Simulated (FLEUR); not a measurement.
# Magnetic state of 1 ML Ni on Au(001), 3 substrate layers from several starts, part 2 of 2

Does 1 ML Ni on Au(001), 3 substrate layers prefer parallel or opposed moments?

FLEUR MaX-R8.1; PBE; all-electron FLAPW film, Dirac cores, scalar-relativistic bands.

So far. Step 2 (Run 1 (ferro +)): After 68 cycles the largest moment stands at 0.618 μB.

### 4. Start 3: no spin polarisation

Without spin polarisation no moment can form, so the difference from the other runs is what forming moments gains.

The k list default-1 (kpts.xml, not shown) is a Γ-centred 12×12×1 mesh.

Input file inp.xml:

```
<?xml version="1.0" encoding="UTF-8" standalone="no"?>
<fleurInput fleurInputVersion="0.39">
   <comment>
      NiAu3
   </comment>
   <calculationSetup>
      <cutoffs Kmax="3.6" Gmax="10.8" GmaxXC="10.8" numbands="0"/>
      <scfLoop itmax="140" minDistance="0.00002" maxIterBroyd="15" imix="Anderson" alpha="0.03" precondParam="0.0" spinf="2.0" sdNocoIR="T"/>
      <coreElectrons ctail="T" frcor="F" kcrel="0" coretail_lmax="0"/>
      <xcFunctional name="pbe" relativisticCorrections="F"/>
      <magnetism jspins="1"/>
      <soc l_soc="F" theta="0.0" phi="0.0" spav="F"/>
      <expertModes spex="0" secvar="F"/>
      <geometryOptimization l_f="F" forcealpha="1.0" forcemix="BFGS" epsdisp="0.00001" epsforce="0.00001"/>
      <ldaU l_linMix="F" mixParam="0.05" spinf="1.0"/>
   </calculationSetup>
   <cell>
      <bzIntegration valenceElectrons="69.0" mode="hist" fermiSmearingEnergy="0.00183747">
         <kPointListSelection listName="default-1"/>
         <xi:include xmlns:xi="http://www.w3.org/2001/XInclude" href="kpts.xml"> </xi:include>
      </bzIntegration>
      <xi:include xmlns:xi="http://www.w3.org/2001/XInclude" href="sym.xml"> </xi:include>
      <filmLattice scale="1.0" dVac="16.62" dTilda="19.12">
         <bravaisMatrixFilm>
            <row-1>    5.4384900571394548     0.0000000000000000</row-1>
            <row-2>    0.0000000000000000     5.4384900571394548</row-2>
         </bravaisMatrixFilm>
         <vacuumEnergyParameters vacuum="1" spinUp="-.25" spinDown="-.25"/>
         <vacuumEnergyParameters vacuum="2" spinUp="-.25" spinDown="-.25"/>
      </filmLattice>
   </cell>
   <atomSpecies>
      <species name="Gold (Au)" element="Au" atomicNumber="79">
         <mtSphere radius="2.41" gridPoints="797" logIncrement="0.017"/>
         <atomicCutoffs lmax="10" lnonsphr="8"/>
         <electronConfig flipSpins="F">
            <coreConfig>(1s1/2) (2s1/2) (2p1/2) (2p3/2) (3s1/2) (3p1/2) (3p3/2) (4s1/2) (3d3/2) (3d5/2) (4p1/2) (4p3/2) (5s1/2) (4d3/2) (4d5/2) (4f5/2) (4f7/2)</coreConfig>
            <valenceConfig>(5p1/2) (5p3/2) (6s1/2) (5d3/2) (5d5/2)</valenceConfig>
            <stateOccupation state="(6s1/2)" spinUp="0.500000" spinDown="0.500000"/>
         </electronConfig>
         <energyParameters s="6" p="6" d="5" f="5"/>
         <lo type="SCLO" l="1" n="5" eDeriv="0"/>
      </species>
      <species name="Nickel (Ni)" element="Ni" atomicNumber="28">
         <mtSphere radius="2.41" gridPoints="797" logIncrement="0.015"/>
         <atomicCutoffs lmax="10" lnonsphr="8"/>
         <electronConfig flipSpins="F">
            <coreConfig>(1s1/2) (2s1/2) (2p1/2) (2p3/2)</coreConfig>
            <valenceConfig>(3s1/2) (3p1/2) (3p3/2) (4s1/2) (3d3/2) (3d5/2)</valenceConfig>
            <stateOccupation state="(3d3/2)" spinUp="1.600000" spinDown="1.600000"/>
            <stateOccupation state="(3d5/2)" spinUp="2.400000" spinDown="2.400000"/>
         </electronConfig>
         <energyParameters s="4" p="4" d="3" f="4"/>
         <lo type="SCLO" l="0" n="3" eDeriv="0"/>
         <lo type="SCLO" l="1" n="3" eDeriv="0"/>
      </species>
   </atomSpecies>
   <atomGroups>
      <atomGroup species="Gold (Au)">
         <filmPos label="                   1">.0000000000 .0000000000 -5.4990986060</filmPos>
         <force calculate="T" relaxXYZ="TTT"/>
      </atomGroup>
      <atomGroup species="Gold (Au)">
         <filmPos label="                   2">1.000/2.000 1.000/2.000 -1.6534811921</filmPos>
         <force calculate="T" relaxXYZ="TTT"/>
      </atomGroup>
      <atomGroup species="Gold (Au)">
         <filmPos label="                   3">.0000000000 .0000000000 2.1920984983</filmPos>
         <force calculate="T" relaxXYZ="TTT"/>
      </atomGroup>
      <atomGroup species="Nickel (Ni)">
         <filmPos label="                   4">1.000/2.000 1.000/2.000 5.4990986060</filmPos>
         <force calculate="T" relaxXYZ="TTT"/>
      </atomGroup>
   </atomGroups>
   <output dos="F" band="F" slice="F">
      <bandDOS minEnergy="-.5*Htr" maxEnergy="0.5*Htr" sigma="0.015" storeEVData="T"/>
      <plotting iplot="0" polar="F">
         <plot TwoD="T" vec1="  1.0  0.0  0.0" vec2="  0.0  1.0  0.0" vec3="  0.0  0.0  1.0" zero="  0.0  0.0 -0.5" file="plot"/>
      </plotting>
      <moessbauerParams electricFieldGradient="F" isomerShift="F" coreHyperfine="F" valenceHyperfine="F"/>
   </output>
</fleurInput>
```

Input file crystal.txt:

```
NiAu3
&input film=T cartesian=F /
2.87792500000  0.00000000000  0.00000000000
0.00000000000  2.87792500000  0.00000000000
0.00000000000  0.00000000000  1.00000000000
1.8897261246
1.0 1.0 1.0

4
79 0.00000000000  0.00000000000  -5.49909860601
79 0.50000000000  0.50000000000  -1.65348119205
79 0.00000000000  0.00000000000  2.19209849833
28 0.50000000000  0.50000000000  5.49909860601

&kpt div1=12 div2=12 div3=1 gamma=T /
```

On the command line:

```bash
OMP_NUM_THREADS=1 inpgen -f crystal.txt > inpgen.log  # inp.xml is then edited as shown
OMP_NUM_THREADS=1 mpirun -n 4 fleur_MPI > fleur.log
```

The log of the run:

```text
[banner, memory and clock lines left out]
Welcome to FLEUR        (www.flapw.de)
      MaX-Release 8.1          (www.max-centre.eu)

 ========== k-point set info ==========
 Selected k-point list: default-1
 k-point list type: mesh
 12 x 12 x 1
 Number of k points: 28

 [... set-up left out ...]
 Iteration:     1   Distance:      32.69594555 me/bohr^3
 Iteration:     2   Distance:      24.30470732 me/bohr^3
 Iteration:     3   Distance:      18.29551597 me/bohr^3
 Iteration:     4   Distance:      18.47278468 me/bohr^3
 Iteration:     5   Distance:      33.84499422 me/bohr^3
[...]
<FermiEnergy value="-0.1718769933" units="Htr"/>
         [... left out ...]
         <totalEnergy value="   -58664.5335273471" units="Htr">
            <sumOfEigenvalues value="   -36145.8754062967">
               <coreElectrons value="-36069.9236414845"/>
               <valenceElectrons value="-75.9517648122"/>
            </sumOfEigenvalues>
         [... left out ...]
            <freeEnergy value="-58664.5352037959"/>
            <extrapolationTo0K value="-58664.5343655715"/>
         </totalEnergy>
         <densityConvergence units="me/bohr^3">
            <chargeDensity spin="1" distance="0.0000174165"/>
         </densityConvergence>
      </iteration>
```

Run time: 80 s. Hardware: 4 MPI ranks of Arm Neoverse V2, shared host; peak memory 0.33 GiB; 5.3 min of CPU time.

Numbers from this step:

```yaml
free_energy: -1596343.3264 eV
program_s_band_gap_on_this_mesh_in_a_metal_only_a_level_spacing: 0.03801 eV
final_state: non-magnetic (no spin polarisation)
```

It lies 30.7 meV a seeded atom over the first start.

### 5. Ranking

Free energies are divided by the number of seeded atoms, so that cells of unlike size compare. Wavevectors q in the names are fractions of the primitive cell's reciprocal vectors.

Orders:

```tsv
start	final state	typed order kept	energy over the lowest (meV a seeded atom)	largest sphere moment (μB)	net moment (μB a primitive cell)	mesh matched	CPU time (s)
ferro +	ferromagnetic	yes	0	0.6182	0.5743	yes	1050
no spin polarisation	non-magnetic	-	30.68	0	0	yes	318
```

### 6. Spin–orbit coupling, moments along z

Spin–orbit coupling ties the spins to the lattice and lets orbital moments form.

A new self-consistent run of the start ferro +, with the moments along z.

Input file inp.xml:

```
<?xml version="1.0" encoding="UTF-8" standalone="no"?>
<fleurInput fleurInputVersion="0.39">
   <comment>
      NiAu3
   </comment>
   <calculationSetup>
      <cutoffs Kmax="3.6" Gmax="10.8" GmaxXC="10.8" numbands="149"/>
      <scfLoop itmax="140" minDistance="0.00002" maxIterBroyd="15" imix="Anderson" alpha="0.03" precondParam="0.0" spinf="2.0" sdNocoIR="T"/>
      <coreElectrons ctail="T" frcor="F" kcrel="0" coretail_lmax="0"/>
      <xcFunctional name="pbe" relativisticCorrections="F"/>
      <magnetism jspins="2"/>
      <soc l_soc="T" theta="0.0" phi="0.0" spav="F"/>
      <expertModes spex="0" secvar="F"/>
      <geometryOptimization l_f="F" forcealpha="1.0" forcemix="BFGS" epsdisp="0.00001" epsforce="0.00001"/>
      <ldaU l_linMix="F" mixParam="0.05" spinf="1.0"/>
   </calculationSetup>
   <cell>
      <bzIntegration valenceElectrons="69.0" mode="hist" fermiSmearingEnergy="0.00183747">
         <kPointListSelection listName="default-1"/>
         <xi:include xmlns:xi="http://www.w3.org/2001/XInclude" href="kpts.xml"> </xi:include>
      </bzIntegration>
      <xi:include xmlns:xi="http://www.w3.org/2001/XInclude" href="sym.xml"> </xi:include>
      <filmLattice scale="1.0" dVac="16.62" dTilda="19.12">
         <bravaisMatrixFilm>
            <row-1>    5.4384900571394548     0.0000000000000000</row-1>
            <row-2>    0.0000000000000000     5.4384900571394548</row-2>
         </bravaisMatrixFilm>
         <vacuumEnergyParameters vacuum="1" spinUp="-.25" spinDown="-.25"/>
         <vacuumEnergyParameters vacuum="2" spinUp="-.25" spinDown="-.25"/>
      </filmLattice>
   </cell>
   <atomSpecies>
      <species name="Gold (Au)" element="Au" atomicNumber="79">
         <mtSphere radius="2.41" gridPoints="797" logIncrement="0.017"/>
         <atomicCutoffs lmax="10" lnonsphr="8"/>
         <electronConfig flipSpins="F">
            <coreConfig>(1s1/2) (2s1/2) (2p1/2) (2p3/2) (3s1/2) (3p1/2) (3p3/2) (4s1/2) (3d3/2) (3d5/2) (4p1/2) (4p3/2) (5s1/2) (4d3/2) (4d5/2) (4f5/2) (4f7/2)</coreConfig>
            <valenceConfig>(5p1/2) (5p3/2) (6s1/2) (5d3/2) (5d5/2)</valenceConfig>
            <stateOccupation state="(6s1/2)" spinUp="0.500000" spinDown="0.500000"/>
         </electronConfig>
         <energyParameters s="6" p="6" d="5" f="5"/>
         <lo type="SCLO" l="1" n="5" eDeriv="0"/>
      </species>
      <species name="Nickel (Ni1.001" element="Ni" atomicNumber="28">
         <mtSphere radius="2.41" gridPoints="797" logIncrement="0.015"/>
         <atomicCutoffs lmax="10" lnonsphr="8"/>
         <electronConfig flipSpins="F">
            <coreConfig>(1s1/2) (2s1/2) (2p1/2) (2p3/2)</coreConfig>
            <valenceConfig>(3s1/2) (3p1/2) (3p3/2) (4s1/2) (3d3/2) (3d5/2)</valenceConfig>
            <stateOccupation state="(3d3/2)" spinUp="1.6" spinDown="1.6"/>
            <stateOccupation state="(3d5/2)" spinUp="2.9005" spinDown="1.8995"/>
         </electronConfig>
         <energyParameters s="4" p="4" d="3" f="4"/>
         <lo type="SCLO" l="0" n="3" eDeriv="0"/>
         <lo type="SCLO" l="1" n="3" eDeriv="0"/>
      </species>
   </atomSpecies>
   <atomGroups>
      <atomGroup species="Gold (Au)">
         <filmPos label="                   1">.0000000000 .0000000000 -5.4990986060</filmPos>
         <force calculate="T" relaxXYZ="TTT"/>
      </atomGroup>
      <atomGroup species="Gold (Au)">
         <filmPos label="                   2">1.000/2.000 1.000/2.000 -1.6534811921</filmPos>
         <force calculate="T" relaxXYZ="TTT"/>
      </atomGroup>
      <atomGroup species="Gold (Au)">
         <filmPos label="                   3">.0000000000 .0000000000 2.1920984983</filmPos>
         <force calculate="T" relaxXYZ="TTT"/>
      </atomGroup>
      <atomGroup species="Nickel (Ni1.001">
         <filmPos label="                   4">1.000/2.000 1.000/2.000 5.4990986060</filmPos>
         <force calculate="T" relaxXYZ="TTT"/>
      </atomGroup>
   </atomGroups>
   <output dos="F" band="F" slice="F">
      <bandDOS minEnergy="-.5*Htr" maxEnergy="0.5*Htr" sigma="0.015" storeEVData="T"/>
      <plotting iplot="0" polar="F">
         <plot TwoD="T" vec1="  1.0  0.0  0.0" vec2="  0.0  1.0  0.0" vec3="  0.0  0.0  1.0" zero="  0.0  0.0 -0.5" file="plot"/>
      </plotting>
      <moessbauerParams electricFieldGradient="F" isomerShift="F" coreHyperfine="F" valenceHyperfine="F"/>
   </output>
</fleurInput>
```

Input file crystal.txt:

```
NiAu3
&input film=T cartesian=F /
2.87792500000  0.00000000000  0.00000000000
0.00000000000  2.87792500000  0.00000000000
0.00000000000  0.00000000000  1.00000000000
1.8897261246
1.0 1.0 1.0

4
79 0.00000000000  0.00000000000  -5.49909860601
79 0.50000000000  0.50000000000  -1.65348119205
79 0.00000000000  0.00000000000  2.19209849833
28 0.50000000000  0.50000000000  5.49909860601 : 1.001

&soc 0.0000000 0.0000000 /
&kpt div1=12 div2=12 div3=1 gamma=T /
```

The log of the run:

```text
[banner, memory and clock lines left out]
Welcome to FLEUR        (www.flapw.de)
      MaX-Release 8.1          (www.max-centre.eu)

 ========== k-point set info ==========
 Selected k-point list: default-1
 k-point list type: mesh
 0 x 0 x 0
 Number of k points: 40

 [... set-up left out ...]
 Iteration:     1   Distance:      32.67556656 me/bohr^3
 Iteration:     2   Distance:      23.39212131 me/bohr^3
 Iteration:     3   Distance:      16.21654513 me/bohr^3
 Iteration:     4   Distance:      18.01908830 me/bohr^3
 Iteration:     5   Distance:       9.71962796 me/bohr^3
 Iteration:     6   Distance:       8.61080871 me/bohr^3
 Iteration:     7   Distance:       6.12160778 me/bohr^3
 Iteration:     8   Distance:       7.53666340 me/bohr^3
 Iteration:     9   Distance:       7.23983070 me/bohr^3
 Iteration:    10   Distance:       5.92808558 me/bohr^3
[... 35 iterations left out ...]
 Iteration:    46   Distance:       0.00049208 me/bohr^3
 Iteration:    47   Distance:       0.00043766 me/bohr^3
 Iteration:    48   Distance:       0.00027782 me/bohr^3
 Iteration:    49   Distance:       0.00045634 me/bohr^3
 Iteration:    50   Distance:       0.00016360 me/bohr^3
 Iteration:    51   Distance:       0.00014817 me/bohr^3
 Iteration:    52   Distance:       0.00008854 me/bohr^3
 Iteration:    53   Distance:       0.00007002 me/bohr^3
 Iteration:    54   Distance:       0.00002663 me/bohr^3
 Iteration:    55   Distance:       0.00001645 me/bohr^3

 ********************************************************************
 Run finished successfully
 Stop message:
   all done
 ********************************************************************

--- out.xml (last complete iteration) ---
<iteration numberForCurrentRun="   55" overallNumber="   55">
         [... left out ...]
         <bandgap value="0.0007447974" units="eV"/>
         <sumValenceSingleParticleEnergies value="-76.3559387566" units="Htr"/>
         <FermiEnergy value="-0.1691877285" units="Htr"/>
         [... left out ...]
         <magneticMomentsInMTSpheres units="muBohr">
            <globalMagMoment atomType="1" vec="0.00000   0.00000  -0.00157"/>
            <globalMagMoment atomType="2" vec="0.00000   0.00000  -0.00623"/>
            <globalMagMoment atomType="3" vec="0.00000   0.00000   0.00836"/>
            <globalMagMoment atomType="4" vec="0.00000   0.00000   0.58984"/>
         </magneticMomentsInMTSpheres>
         <orbitalMomentsInMTSpheres units="muBohr">
            <globalMagMoment atomType="1" vec="0.00000   0.00000   0.00022"/>
            <globalMagMoment atomType="2" vec="0.00000   0.00000  -0.00061"/>
            <globalMagMoment atomType="3" vec="0.00000   0.00000   0.01109"/>
            <globalMagMoment atomType="4" vec="0.00000   0.00000   0.10265"/>
         </orbitalMomentsInMTSpheres>
         [... left out ...]
         <totalEnergy value="   -58664.6632588267" units="Htr">
            <sumOfEigenvalues value="   -36147.6601803738">
               <coreElectrons value="-36071.3042416171"/>
               <valenceElectrons value="-76.3559387566"/>
            </sumOfEigenvalues>
         [... left out ...]
            <freeEnergy value="-58664.6647741649"/>
            <extrapolationTo0K value="-58664.6640164958"/>
         </totalEnergy>
         <densityConvergence units="me/bohr^3">
            <chargeDensity spin="1" distance="0.0000043764"/>
            <chargeDensity spin="2" distance="0.0000147929"/>
            <overallChargeDensity distance="0.0000164458"/>
            <spinDensity distance="0.0000143353"/>
         </densityConvergence>
      </iteration>
```

Run time: 10 min. Hardware: 4 MPI ranks; peak memory 0.66 GiB; 42 min of CPU time.

Spin moment in the muffin-tin sphere by atom:

```tsv
atom	spin moment in the muffin-tin sphere (μB)
Au1	-0.002
Au2	-0.006
Au3	0.008
Ni4	0.590
```

Read from the output:

```yaml
free_energy: -1596346.8522 eV
program_s_band_gap_on_this_mesh_in_a_metal_only_a_level_spacing: 7.45e-4 eV
magnetization: 0.5504 μB
final_state: ferromagnetic
orbital_moment_along_the_spin: 0.1027 μB
```

Orbital moment in the sphere, along the spin axis by atom:

```tsv
atom	orbital moment in the sphere, along the spin axis (μB)
Au1	0.000
Au2	-0.001
Au3	0.011
Ni4	0.103
```

### 7. What came out

* lower run: with moments
* largest site spin moment: 0.618 μB
* next finished state: non-magnetic, 30.7 meV a seeded atom higher
* energy gained by spin polarisation: 30.7 meV a seeded atom
* orbital moment on the atom of largest spin, along its spin (spin–orbit run): 0.103 μB

In words: No opposed order could be compared. The parallel start holds moments up to 0.618 μB. 1 start gave no converged result and is missing from the ranking; where cut off, the energy had nearly settled 31 meV a seeded atom over the lowest. The orbital moment is parallel to the spin, as Hund's third rule has it for a shell over half filled. No antiferromagnetic order was obtained, so the session says nothing on how the moments order. A substrate of 3 unrelaxed layers is a model; thickness and relaxation can move these numbers.

[Logs and program files are shortened in this print: banners, set-up blocks, solver, clock and traceback lines can be left out without a mark of their own.]

[Logs are printed without paths, hosts, clocks, repeated set-up lines and the standing remarks that a program may print on its own settings, such as how far it seeks lower states.]

[Hosts, paths, dates, database ids (printed as entryN), source tags and the programs' standing remarks are cut or masked in the printed files.]

[Where a cell is said to come from a database of computed structures, the database is the Materials Project.]
